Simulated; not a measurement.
**One crystal, many levels of theory: Bi2Se3 (Guanajuatite)**

What gap does each level of theory give for Bi2Se3 (Guanajuatite), and in what time?

Main program and level: unnamed code; density functionals, hybrids and G0W0, plane waves, PAW.

## (1) The starting structure

Symmetry: Pnma, No. 62, orthorhombic system. The conventional cell has a = 11.830 Å, b = 4.090 Å, c = 11.620 Å, α = 90.00°, β = 90.00°, γ = 90.00°. Nearest to Bi lie 7 Se at 2.79 to 3.53 Å. Nearest to Bi lie 7 Se at 2.72 to 3.47 Å. Nearest to Se lie 5 Bi at 2.79 to 3.47 Å. Nearest to Se lie 4 Bi at 2.84 to 3.53 Å. Nearest to Se lie 5 Bi at 2.72 to 3.16 Å. Farther neighbours and most contacts between anions are not listed.

Geometry: measured cell, ions relaxed with r2SCAN. This is not the form that Bi2Se3 usually takes at ambient conditions. The runs that relaxed it are not among those shown. Spin-orbit coupling is left out unless a step names it. The default PAW set here is soft_2. Its files were made with PBE.

## (2) r2SCAN on the 2×6×2 mesh

Levels along a band path and on the mesh show where this functional puts the band edges.

This step: DFT, r2SCAN, plane waves, PAW.

The input, input.yaml:

```yaml
crystal:
  lattice:
    - [11.83, 0.0, 0.0]
    - [0.0, 4.09, 0.0]
    - [0.0, 0.0, 11.62]
  atoms:
    - { symbol: Bi, position: [0.5142425949, 0.25, 0.1715036437] }
    - { symbol: Bi, position: [0.9857574051, 0.75, 0.6715036437] }
    - { symbol: Bi, position: [0.0142425949, 0.25, 0.3284963563] }
    - { symbol: Bi, position: [0.4857574051, 0.75, 0.8284963563] }
    - { symbol: Bi, position: [0.6557159474, 0.75, 0.4614282578] }
    - { symbol: Bi, position: [0.8442840526, 0.25, 0.9614282578] }
    - { symbol: Bi, position: [0.1557159474, 0.75, 0.0385717422] }
    - { symbol: Bi, position: [0.3442840526, 0.25, 0.5385717422] }
    - { symbol: Se, position: [0.6258073908, 0.75, 0.0535723304] }
    - { symbol: Se, position: [0.8741926092, 0.25, 0.5535723304] }
    - { symbol: Se, position: [0.1258073908, 0.75, 0.4464276696] }
    - { symbol: Se, position: [0.3741926092, 0.25, 0.9464276696] }
    - { symbol: Se, position: [0.716869522, 0.25, 0.30268878] }
    - { symbol: Se, position: [0.783130478, 0.75, 0.80268878] }
    - { symbol: Se, position: [0.216869522, 0.25, 0.19731122] }
    - { symbol: Se, position: [0.283130478, 0.75, 0.69731122] }
    - { symbol: Se, position: [0.4454920794, 0.75, 0.3672353527] }
    - { symbol: Se, position: [0.0545079206, 0.25, 0.8672353527] }
    - { symbol: Se, position: [0.9454920794, 0.75, 0.1327646473] }
    - { symbol: Se, position: [0.5545079206, 0.25, 0.6327646473] }
kpoints:
  mp_grid: { grid: [2, 6, 2] }
  band_path:
    path:
      - [[0.0, 0.0, 0.0], [0.5, 0.0, 0.0], [0.5, 0.5, 0.0], [0.0, 0.5, 0.0], [0.0, 0.0, 0.0], [0.0, 0.0, 0.5], [0.5, 0.0, 0.5], [0.5, 0.5, 0.5], [0.0, 0.5, 0.5], [0.0, 0.0, 0.5]]
      - [[0.5, 0.0, 0.0], [0.5, 0.0, 0.5]]
      - [[0.0, 0.5, 0.0], [0.0, 0.5, 0.5]]
      - [[0.5, 0.5, 0.0], [0.5, 0.5, 0.5]]
    npoints: 10
hamiltonian:
  xc: r2scan
scf:
  occupations: { method: fermi_dirac, width: 0.02 }
  n_extra_bands: 10
output:
  eigenvalues: true
```

The run is started by

```bash
dft run input.yaml --threads 16 --pin off --max-ram 82944MiB --backend cuda --events-out ev --progress --plain --runs-dir out --devices 1 --max-vram 78GiB
```

Numbers of over 12 decimals in the logs are rounded to 6 here.

What it wrote:

```text
scf.n_extra_bands = 10 over 156 filled bands (N_el = 312.0): the run solves 166 bands
GPUs: using 1 of 1 available (devices: 1).
Engine: dft, aarch64-unknown-linux-gnu
Pseudopotentials: kind: paw
Pseudopotential: Bi, paw, valence charge 15, recommended cutoff 500 eV (meta_gga), Bi.paw
Pseudopotential: Se, paw, valence charge 16, recommended cutoff 500 eV (meta_gga), Se.paw
Functional definition: r2SCAN
  parameter k0 = 0.174
  parameter k1 = 0.065
  parameter a1 = 4.9479
  exchange = r2scan_x(k0 = k0, k1 = k1, a1 = a1)
  correlation = r2scan_c
[...]
Crystal: 20 atoms, lattice volume = 562.230 Å³
Basis set: ecut = 500 eV, 14299 PW (Γ), exchange–correlation on 360×120×360 points (64 copies of the dense FFT grid, shifted against one another)
Bands: 166, of which v1, the nominal top of the filled ones, is band 156 counted from 1 (155 counted from 0)
Symmetry: 8 space group operations
Space group: Pnma (ITA 62), of the structure as read, at distance tolerance 8.3e-5 Å
k-points: 16 of 24
Non-local potential: Bi, projectors of the file, l = 0: 2, l = 1: 2, l = 2: 2, l = 3: 2
Non-local potential: Se, projectors of the file, l = 0: 2, l = 1: 2, l = 2: 3, l = 3: 1
PAW form: soft (Blöchl's): semilocal exchange-correlation on the pseudo side does not see the compensation charge
PAW frozen core: Bi, regenerated for the run's functional (the file was generated under x = pbe(κ = 0.804, μ = 0.219515), c = pbe(β = 0.066725))
PAW frozen core: Se, regenerated for the run's functional (the file was generated under x = pbe(κ = 0.804, μ = 0.219515), c = pbe(β = 0.066725))
PAW one-centre angular grid: Bi, 590 points (default); XC on 160 Gauss nodes
PAW one-centre angular grid: Se, 590 points (default); XC on 160 Gauss nodes
Initial density: superposition of atomic densities (neutral atoms: chi_scale 0, normalization atom), corrected by the library's trained network
Initial wavefunctions: pseudopotential atomic-orbital guess
[...]
Functional: x = r2scan, c = r2scan; τ floored in thin density (d = 2e-4 eV/Å³)
SCF iter   1: F=—  HF=-165034.089649 eV  |F-HF|=—  |Δ(HF+E_count)|=         —  Δρ=5.00e-3  dr2=2.52e-1  dr2_τ=6.28e-2  ethr=1.77e-3  ⟨swp⟩=6.0  Hψ=10917  notcnv=0
preconditioner: auto → Resta (q_TF=auto, 2.473 Å⁻¹)  ε∞=5.1  [insulator: Δε(μ)=1.383 eV  Ē_g=8.136 eV  σ=0.020 eV  W_gap=1.00  n_scr=150 (ndim 8)  ℏωp=16.6 eV  f_vac=0.034  D(μ)=0.00/eV (n_scr^D=0)  ε∞_Penn≈5.1]
SCF iter   2: F=—  HF=-165034.148592 eV  |F-HF|=—  |Δ(HF+E_count)|=   5.89e-2  Δρ=2.53e-3  dr2=4.87e-2  dr2_τ=1.81e-3  ethr=8.09e-5  ⟨swp⟩=3.1  Hψ=5421  notcnv=0  defer=68
SCF iter   3: F=—  HF=-165034.149456 eV  |F-HF|=—  |Δ(HF+E_count)|=   8.65e-4  Δρ=8.77e-4  dr2=5.09e-3  dr2_τ=1.15e-4  ethr=1.56e-5  ⟨swp⟩=2.0  Hψ=3256  notcnv=0  defer=68
SCF iter   4: F=—  HF=-165034.150757 eV  |F-HF|=—  |Δ(HF+E_count)|=   1.30e-3  Δρ=2.92e-4  dr2=3.69e-4  dr2_τ=8.77e-6  ethr=1.63e-6  ⟨swp⟩=2.0  Hψ=3513  notcnv=0  defer=68
SCF iter   5: F=—  HF=-165034.150314 eV  |F-HF|=—  |Δ(HF+E_count)|=   4.43e-4  Δρ=4.94e-5  dr2=2.58e-5  dr2_τ=3.01e-7  ethr=1.18e-7  ⟨swp⟩=2.0  Hψ=3480  notcnv=0  defer=68
SCF iter   6: F=—  HF=-165034.150978 eV  |F-HF|=—  |Δ(HF+E_count)|=   6.64e-4  Δρ=1.80e-5  dr2=3.16e-6  dr2_τ=9.57e-8  ethr=8.27e-9  ⟨swp⟩=2.0  Hψ=5084  notcnv=0  defer=68
SCF iter   7: F=—  HF=-165034.150977 eV  |F-HF|=—  |Δ(HF+E_count)|=   4.48e-7  Δρ=8.91e-6  dr2=7.63e-7  dr2_τ=3.31e-8  ethr=1.01e-9  ⟨swp⟩=2.0  Hψ=5084  notcnv=0  defer=68
SCF iter   8: F=-165034.150977 eV  HF=-165034.150977 eV  |F-HF|=1.87e-8  |Δ(HF+E_count)|=   1.18e-8  Δρ=2.57e-6  dr2=5.27e-8  dr2_τ=1.24e-9  ethr=3.21e-11  ⟨swp⟩=6.0  Hψ=11131  notcnv=0
SCF 1 converged in 8 iterations: F = -165034.150977 eV  dr2 = 5.27e-8
[...]
NSCF: frozen V_eff on 124 k-points
SCF converged after 8 iterations
Free energy (F): -165034.150977 eV
Harris-Foulkes:  -165034.150977 eV  (|F-HF|=1.87e-8)
Internal energy: -165034.150977 eV  (E = F + TS)
E sigma→0 (E₀):  -165034.150977 eV
Fermi energy:    9.209004 eV
--- Per-component energies (eV) ---
[...]
k-point 2: bands = ["-39.1079", "-39.1079", "-39.1078", "-39.1078", "-39.1024", "-39.1024", "-39.1024", "-39.1024", "-39.1015", "-39.1015", "-39.1015", "-39.1015", "-39.0963", "-39.0963", "-39.0962", "-39.0962", "-39.0854", "-39.0854", "-39.0854", "-39.0854", "-39.0776", "-39.0776", "-39.0776", "-39.0776", "-39.0725", "-39.0725", "-39.0725", "-39.0725", "-39.0677", "-39.0677", "-39.0677", "-39.0677", "-39.0672", "- [...]
  k-point 15: bands = ["-39.1079", "-39.1079", "-39.1079", "-39.1079", "-39.1024", "-39.1024", "-39.1024", "-39.1024", "-39.1014", "-39.1014", "-39.1014", "-39.1014", "-39.0962", "-39.0962", "-39.0962", "-39.0962", "-39.0854", "-39.0854", "-39.0854", "-39.0854", "-39.0776", "-39.0776", "-39.0776", "-39.0776", "-39.0724", "-39.0724", "-39.0724", "-39.0724", "-39.0677", "-39.0677", "-39.0677", "-39.0677", "-39.0672", " [...]
```

It took 7.2 s on 1 × NVIDIA GB200 (shared by 2 runs) with 16 threads of Arm Neoverse V2, shared host; peak memory 1.9 GiB; 79 s of CPU time.

Numbers from this step:

- filled bands: 156
- gap: 1.299 eV
- valence top at: k = (0.450, 0.000, 0.000)
- conduction bottom at: k = (0.000, 0.000, 0.150)
- least direct gap: 1.312 eV

Over mesh and path the gap is 1.299 eV, from k = (0.450, 0.000, 0.000) to k = (0.000, 0.000, 0.150). The least direct gap found is 1.312 eV, at k = (0.000, 0.000, 0.200). On the 2×6×2 mesh alone the same run gives 1.334 eV, so that mesh misses an edge of r2SCAN: 1.334 − 1.299 = +0.035 eV.

## (3) r2SCAN+SOC on the 2×6×2 mesh

This run has two-component orbitals with spin-orbit coupling.

This step: DFT, r2SCAN with spin-orbit coupling, plane waves, PAW.

input.yaml, as its differences from that of step 2:

```diff
@@ -30,7 +30,14 @@
     path:
-      - [[0.0, 0.0, 0.0], [0.5, 0.0, 0.0], [0.5, 0.5, 0.0], [0.0, 0.5, 0.0], [0.0, 0.0, 0.0], [0.0, 0.0, 0.5], [0.5, 0.0, 0.5], [0.5, 0.5, 0.5], [0.0, 0.5, 0.5], [0.0, 0.0, 0.5]]
-      - [[0.5, 0.0, 0.0], [0.5, 0.0, 0.5]]
-      - [[0.0, 0.5, 0.0], [0.0, 0.5, 0.5]]
-      - [[0.5, 0.5, 0.0], [0.5, 0.5, 0.5]]
-    npoints: 10
+      - [0.0, 0.0, 0.0]
+      - [0.5, 0.0, 0.0]
+      - [0.5, 0.5, 0.0]
+      - [0.0, 0.5, 0.0]
+      - [0.0, 0.0, 0.5]
+      - [0.5, 0.0, 0.5]
+      - [0.5, 0.5, 0.5]
+      - [0.0, 0.5, 0.5]
+      - [0.45, 0.0, 0.0]
+      - [0.0, 0.0, 0.15]
+      - [0.0, 0.0, 0.2]
+    npoints: 1
 hamiltonian:
@@ -39,3 +46,6 @@
   occupations: { method: fermi_dirac, width: 0.02 }
-  n_extra_bands: 10
+  n_extra_bands: 20
+magnetization:
+  noncollinear: true
+  spin_orbit: true
 output:
```

What it wrote:

```text
[...]
GPUs: using 1 of 1 available (devices: 1).
[...]
non-collinear run that drives no moment, with spin-orbit: no starting moment large enough to seed its density (crystal.atoms[].spin), no starting occupations that ask for one, no magnetisation constraint and no magnetic field, so the semilocal B_xc is pinned to zero
[...]
Crystal: 20 atoms, lattice volume = 562.230 Å³
Basis set: ecut = 500 eV, 14299 PW (Γ), exchange–correlation on 360×120×360 points (64 copies of the dense FFT grid, shifted against one another)
Bands: 332, of which v1, the nominal top of the filled ones, is band 312 counted from 1 (311 counted from 0)
Symmetry: 8 space group operations + 8 with time reversal
[...]
k-points: 16 of 24
Projection manifold: j_resolved (fully-relativistic pseudo-atomic orbitals)
[...]
iter 1 solved again at ethr=1.09e-3 eV; its pass at ethr=3.10e-3 eV (dr2=3.39e0 eV) is discarded
SCF iter   1: F=—  HF=-164723.346540 eV  |F-HF|=—  |Δ(HF+E_count)|=         —  Δρ=2.59e-2  dr2=3.39e0  dr2_τ=9.50e-3  dr2_m=0.00e0 (ungated)  ethr=1.09e-3  |M|=0.00e0 ∫|m|=0.00e0 μB  |m|>n=0.0e0 m-floor=0.0e0 τ_xc=0.0e0  β_m=0.30  ⟨swp⟩=1.2  Hψ=15593  notcnv=0
[...]
spin=Noncollinear: Resta preconditioning applied to the charge; magnetization (m_x, m_y, m_z) channels mix plain (no charge-response kernel on spin).
SCF iter   2: F=—  HF=-164723.387895 eV  |F-HF|=—  |Δ(HF+E_count)|=   4.14e-2  Δρ=1.95e-2  dr2=1.78e0  dr2_τ=5.74e-3  dr2_m=0.00e0 (ungated)  ethr=1.08e-3  |M|=0.00e0 ∫|m|=0.00e0 μB  |m|>n=0.0e0 m-floor=0.0e0 τ_xc=0.0e0  β_m=0.65  ⟨swp⟩=2.0  Hψ=2816  notcnv=0
[...]
SCF iter   4: F=—  HF=-164723.378560 eV  |F-HF|=—  |Δ(HF+E_count)|=   2.46e-2  Δρ=1.10e-3  dr2=1.01e-2  dr2_τ=9.19e-5  dr2_m=0.00e0 (ungated)  ethr=2.41e-5  |M|=0.00e0 ∫|m|=0.00e0 μB  |m|>n=0.0e0 m-floor=0.0e0 τ_xc=0.0e0  β_m=0.73  ⟨swp⟩=2.9  Hψ=5408  notcnv=0
[...]
SCF 1 converged in 10 iterations: F = -164723.378348 eV  dr2 = 2.45e-8
[...]
SCF converged after 10 iterations
[...]
```

Run time: 7.7 s. Hardware: 1 × NVIDIA GB200 (shared by 2 runs) with 16 threads; peak memory 3.9 GiB.

Numbers from this step:

```
gap                  : 0.8122 eV
valence top at       : k = (0.450, 0.000, 0.000)
conduction bottom at : k = (0.000, 0.000, 0.200)
least direct gap     : 0.8181 eV
```

Over mesh and listed points the gap is 0.812 eV, from k = (0.450, 0.000, 0.000) to k = (0.000, 0.000, 0.200). The least direct gap found is 0.818 eV, at k = (0.000, 0.000, 0.200). On the 2×6×2 mesh alone the same run gives 0.874 eV, so that mesh misses an edge of r2SCAN+SOC: 0.874 − 0.812 = +0.062 eV. r2SCAN+SOC against r2SCAN: 0.812 − 1.299 = −0.487 eV. Mesh, set of files and cutoff are the same, but the conduction bottom lies at another k point, so this need not be the shift of one pair of states. The spin-orbit run sees mesh and listed points alone, so its gap is an upper bound: the coupling can move an edge off these points, and the change over the zone, its sign included where it is small, is not known.

## (4) HSE06 on the 2×4×2 mesh

HSE06 mixes in a quarter of exact exchange at short range.

This step: DFT, HSE06, plane waves, PAW.

input.yaml, as its differences from that of step 3:

```diff
@@ -27,3 +27,3 @@
 kpoints:
-  mp_grid: { grid: [2, 6, 2] }
+  mp_grid: { grid: [2, 4, 2] }
   band_path:
@@ -43,9 +43,6 @@
 hamiltonian:
-  xc: r2scan
+  xc: hse06
 scf:
-  occupations: { method: fermi_dirac, width: 0.02 }
-  n_extra_bands: 20
-magnetization:
-  noncollinear: true
-  spin_orbit: true
+  occupations: { method: fixed }
+  n_extra_bands: 10
 output:
```

What it wrote:

```text
[...]
GPUs: using 1 of 1 available (devices: 1).
[...]
davidson cushion auto → on  (no smearing: the cushion is to keep the highest requested band from converging to the state above it; pin scf.eigensolver.cushion to override)
[...]
Crystal: 20 atoms, lattice volume = 562.230 Å³
Basis set: ecut = 420 eV, 10985 PW (Γ)
Bands: 166, of which v1, the nominal top of the filled ones, is band 156 counted from 1 (155 counted from 0)
Symmetry: 8 space group operations
[...]
k-points: 12 of 16
[...]
Frozen-core exchange: fock
SCF iter   1: F=—  HF=-164855.739301 eV  |F-HF|=—  |Δ(HF+E_count)|=         —  Δρ=4.78e-3  dr2=1.40e-1  ethr=1.66e-7  ⟨swp⟩=8.1  Hψ=11985  notcnv=0
[...]
hybrid outer 1: dexx = +1.007e-1 eV, tail = 7.83e-4 eV
[...]
SCF 3 converged in 5 iterations: F = -164855.736652 eV  dr2 = 8.07e-8
[...]
hybrid outer 2: dexx = +1.801e-5 eV, tail = 5.67e-7 eV, Δε = 3.04e-3 eV (about 1.38e-4 eV left of the loop's levels)
[...]
```

The job ended after 62 s (1 × NVIDIA GB200 (shared by 2 runs) with 16 threads; peak memory 4.4 GiB).

Numbers from this step:

| Quantity | Value |
| --- | --- |
| gap | 1.543 eV |
| valence top at | k = (0.450, 0.000, 0.000) |
| conduction bottom at | k = (0.000, 0.000, 0.150) |
| least direct gap | 1.549 eV |
| exact-exchange fraction | 0.25 |

Over mesh and listed points the gap is 1.543 eV, from k = (0.450, 0.000, 0.000) to k = (0.000, 0.000, 0.150). The least direct gap found is 1.549 eV, at k = (0.000, 0.000, 0.200). On the 2×4×2 mesh alone the same run gives 1.581 eV, so that mesh misses an edge of HSE06: 1.581 − 1.543 = +0.038 eV. HSE06 against r2SCAN: 1.543 − 1.299 = +0.244 eV. The runs also differ in mesh (2×6×2 and 2×4×2) and plane-wave cutoff (500 eV and 420 eV), so how much of this comes from the functional alone is not known.

## (5) HSE06+SOC on the 2×4×2 mesh

This step: DFT, HSE06 with spin-orbit coupling, plane waves, PAW.

input.yaml, as its differences from that of step 4:

```diff
@@ -46,3 +46,6 @@
   occupations: { method: fixed }
-  n_extra_bands: 10
+  n_extra_bands: 20
+magnetization:
+  noncollinear: true
+  spin_orbit: true
 output:
```

What it wrote:

```text
[...]
GPUs: using 1 of 1 available (devices: 1).
[...]
Crystal: 20 atoms, lattice volume = 562.230 Å³
Basis set: ecut = 420 eV, 10985 PW (Γ)
Bands: 332, of which v1, the nominal top of the filled ones, is band 312 counted from 1 (311 counted from 0)
Symmetry: 8 space group operations + 8 with time reversal
[...]
k-points: 12 of 16
Projection manifold: j_resolved (fully-relativistic pseudo-atomic orbitals)
[...]
SCF 1 stopped early in 8 iterations: F = -165143.447130 eV  dr2 = 2.25e-5
[...]
Projection manifold: j_resolved (fully-relativistic pseudo-atomic orbitals)
[...]
hybrid outer 1: dexx = +9.816e-2 eV, tail = 7.81e-4 eV
[...]
SCF 3 converged in 6 iterations: F = -164943.783488 eV  dr2 = 6.00e-8
[...]
```

The job ended after 5.5 min (1 × NVIDIA GB200 (shared by 2 runs) with 16 threads; peak memory 14 GiB; 53 min of CPU time).

This step gave:

```
gap                     : 1.018 eV
valence top at          : k = (0.000, 0.000, 0.200)
conduction bottom at    : k = (0.000, 0.000, 0.150)
least direct gap        : 1.018 eV
exact-exchange fraction : 0.25
```

Over mesh and listed points the gap is 1.018 eV, from k = (0.000, 0.000, 0.200) to k = (0.000, 0.000, 0.150), and equal within 1 meV to the least direct gap at k = (0.000, 0.000, 0.200). On the 2×4×2 mesh alone the same run gives 1.077 eV, so that mesh misses an edge of HSE06+SOC: 1.077 − 1.018 = +0.059 eV. HSE06+SOC against HSE06: 1.018 − 1.543 = −0.525 eV. Mesh, set of files and cutoff are the same, but the valence top lies at another k point, so this need not be the shift of one pair of states. The spin-orbit run sees mesh and listed points alone, so its gap is an upper bound: the coupling can move an edge off these points, and the change over the zone, its sign included where it is small, is not known.

## (6) G0W0@r2SCAN, 2×4×2 mesh, 2829 empty bands, screening to 170 eV, hard PAW files

G0W0 replaces the xc potential by a self-energy built once from the orbitals of the start. Levels are corrected in the window of bands that the input names, at points of the mesh.

This step: G0W0 on r2SCAN, plane waves, PAW.

input.yaml, as its differences from that of step 5:

```diff
@@ -28,25 +28,12 @@
   mp_grid: { grid: [2, 4, 2] }
-  band_path:
-    path:
-      - [0.0, 0.0, 0.0]
-      - [0.5, 0.0, 0.0]
-      - [0.5, 0.5, 0.0]
-      - [0.0, 0.5, 0.0]
-      - [0.0, 0.0, 0.5]
-      - [0.5, 0.0, 0.5]
-      - [0.5, 0.5, 0.5]
-      - [0.0, 0.5, 0.5]
-      - [0.45, 0.0, 0.0]
-      - [0.0, 0.0, 0.15]
-      - [0.0, 0.0, 0.2]
-    npoints: 1
 hamiltonian:
-  xc: hse06
+  xc: r2scan
+  pseudopotentials: { kind: paw, source: dft }
 scf:
   occupations: { method: fixed }
-  n_extra_bands: 20
-magnetization:
-  noncollinear: true
-  spin_orbit: true
-output:
-  eigenvalues: true
+gw:
+  n_empty_bands: 2829
+  ecut_chi: 170.0
+  qp_bands: [v4, c4]
+  qp_kpoints: band_edges
+  screening: { model: contour_deformation }
```

What it wrote:

```text
GPUs: using 1 of 1 available (devices: 1).
[...]
Crystal: 20 atoms, lattice volume = 562.230 Å³
Basis set: ecut = 820 eV, 30015 PW (Γ), exchange–correlation on 576×192×540 points (64 copies of the dense FFT grid, shifted against one another)
Bands: 226, of which v1, the nominal top of the filled ones, is band 188 counted from 1 (187 counted from 0)
Symmetry: 8 space group operations
[...]
k-points: 12 of 16
[...]
5   190     11.4553   -10.0854    -3.3191   -13.3090  0.7792    11.3599    11.3598  root
     5   191     11.8295    -9.8675    -3.4169   -13.2259  0.7758    11.7711    11.7710  root
[...]
11   189     11.7147    -9.7619    -3.4140   -13.0953  0.7785    11.6342    11.6341  root
    11   190     11.7147    -9.7619    -3.4140   -13.0953  0.7785    11.6342    11.6341  root
    11   191     11.7147    -9.7619    -3.4140   -13.0953  0.7785    11.6342    11.6341  root
    11   192     11.7147    -9.7619    -3.4140   -13.0953  0.7785    11.6342    11.6341  root
[key lines of the parts left out:]
SCF converged after 10 iterations
```

It took 12 min on 1 × NVIDIA GB200 (shared by 2 runs) with 16 threads; peak memory 36 GiB.

This step gave:

* bands summed: 3017
* RPA ε∞ on this mesh (eigenvalues): 11.01, 14.44, 15.75
* plane waves in the screening matrix: 2813
* G0W0 gap over the corrected points: 1.510 eV
* k of the valence top: -0.5, 0, 0
* k of the conduction bottom: 0, 0, 0
* starting gap on the mesh: 1.338 eV
* Z at the valence top: 0.7511
* Z at the conduction bottom: 0.7831
* least direct G0W0 gap over the corrected points: 1.617 eV

Over all 12 irreducible mesh points the G0W0 gap is 1.510 eV, from k = (-0.500, 0.000, 0.000) to k = Γ. The r2SCAN gap of this run on the mesh is 1.338 eV. The two states that bound the G0W0 gap lie that far apart at the start, so the correction of the gap is 1.510 − 1.338 = +0.172 eV.

(Continued in part 2 of 2.)

[Paths, hosts, dates, memory and timing lines, banners, echoed tables and standing remarks are left out of the program output.]

[Logs are printed without paths, hosts, clocks, repeated set-up lines and the standing remarks that a program may print on its own settings, such as how far it seeks lower states.]

[Runs of the session that timed out or met a known fault of the program may be left out.]

[Cells called generated may have been cut or substituted from an entry of the Crystallography Open Database or the Materials Project.]

[Hosts, paths, dates, database ids (printed as entryN), source tags and the programs' standing remarks are cut or masked in the printed files.]

[Where an RPA ε∞ is given, it is that of the G0W0 mesh and is not shown converged in it. Names of k-points follow the symmetry that the program found, which can be lower than the space group named. Band edges on a path are those of the sampled points; other points can move an edge, and change direct to indirect where valleys lie close.]

[Hybrid gaps are those of their k-mesh and are not shown converged in it.]
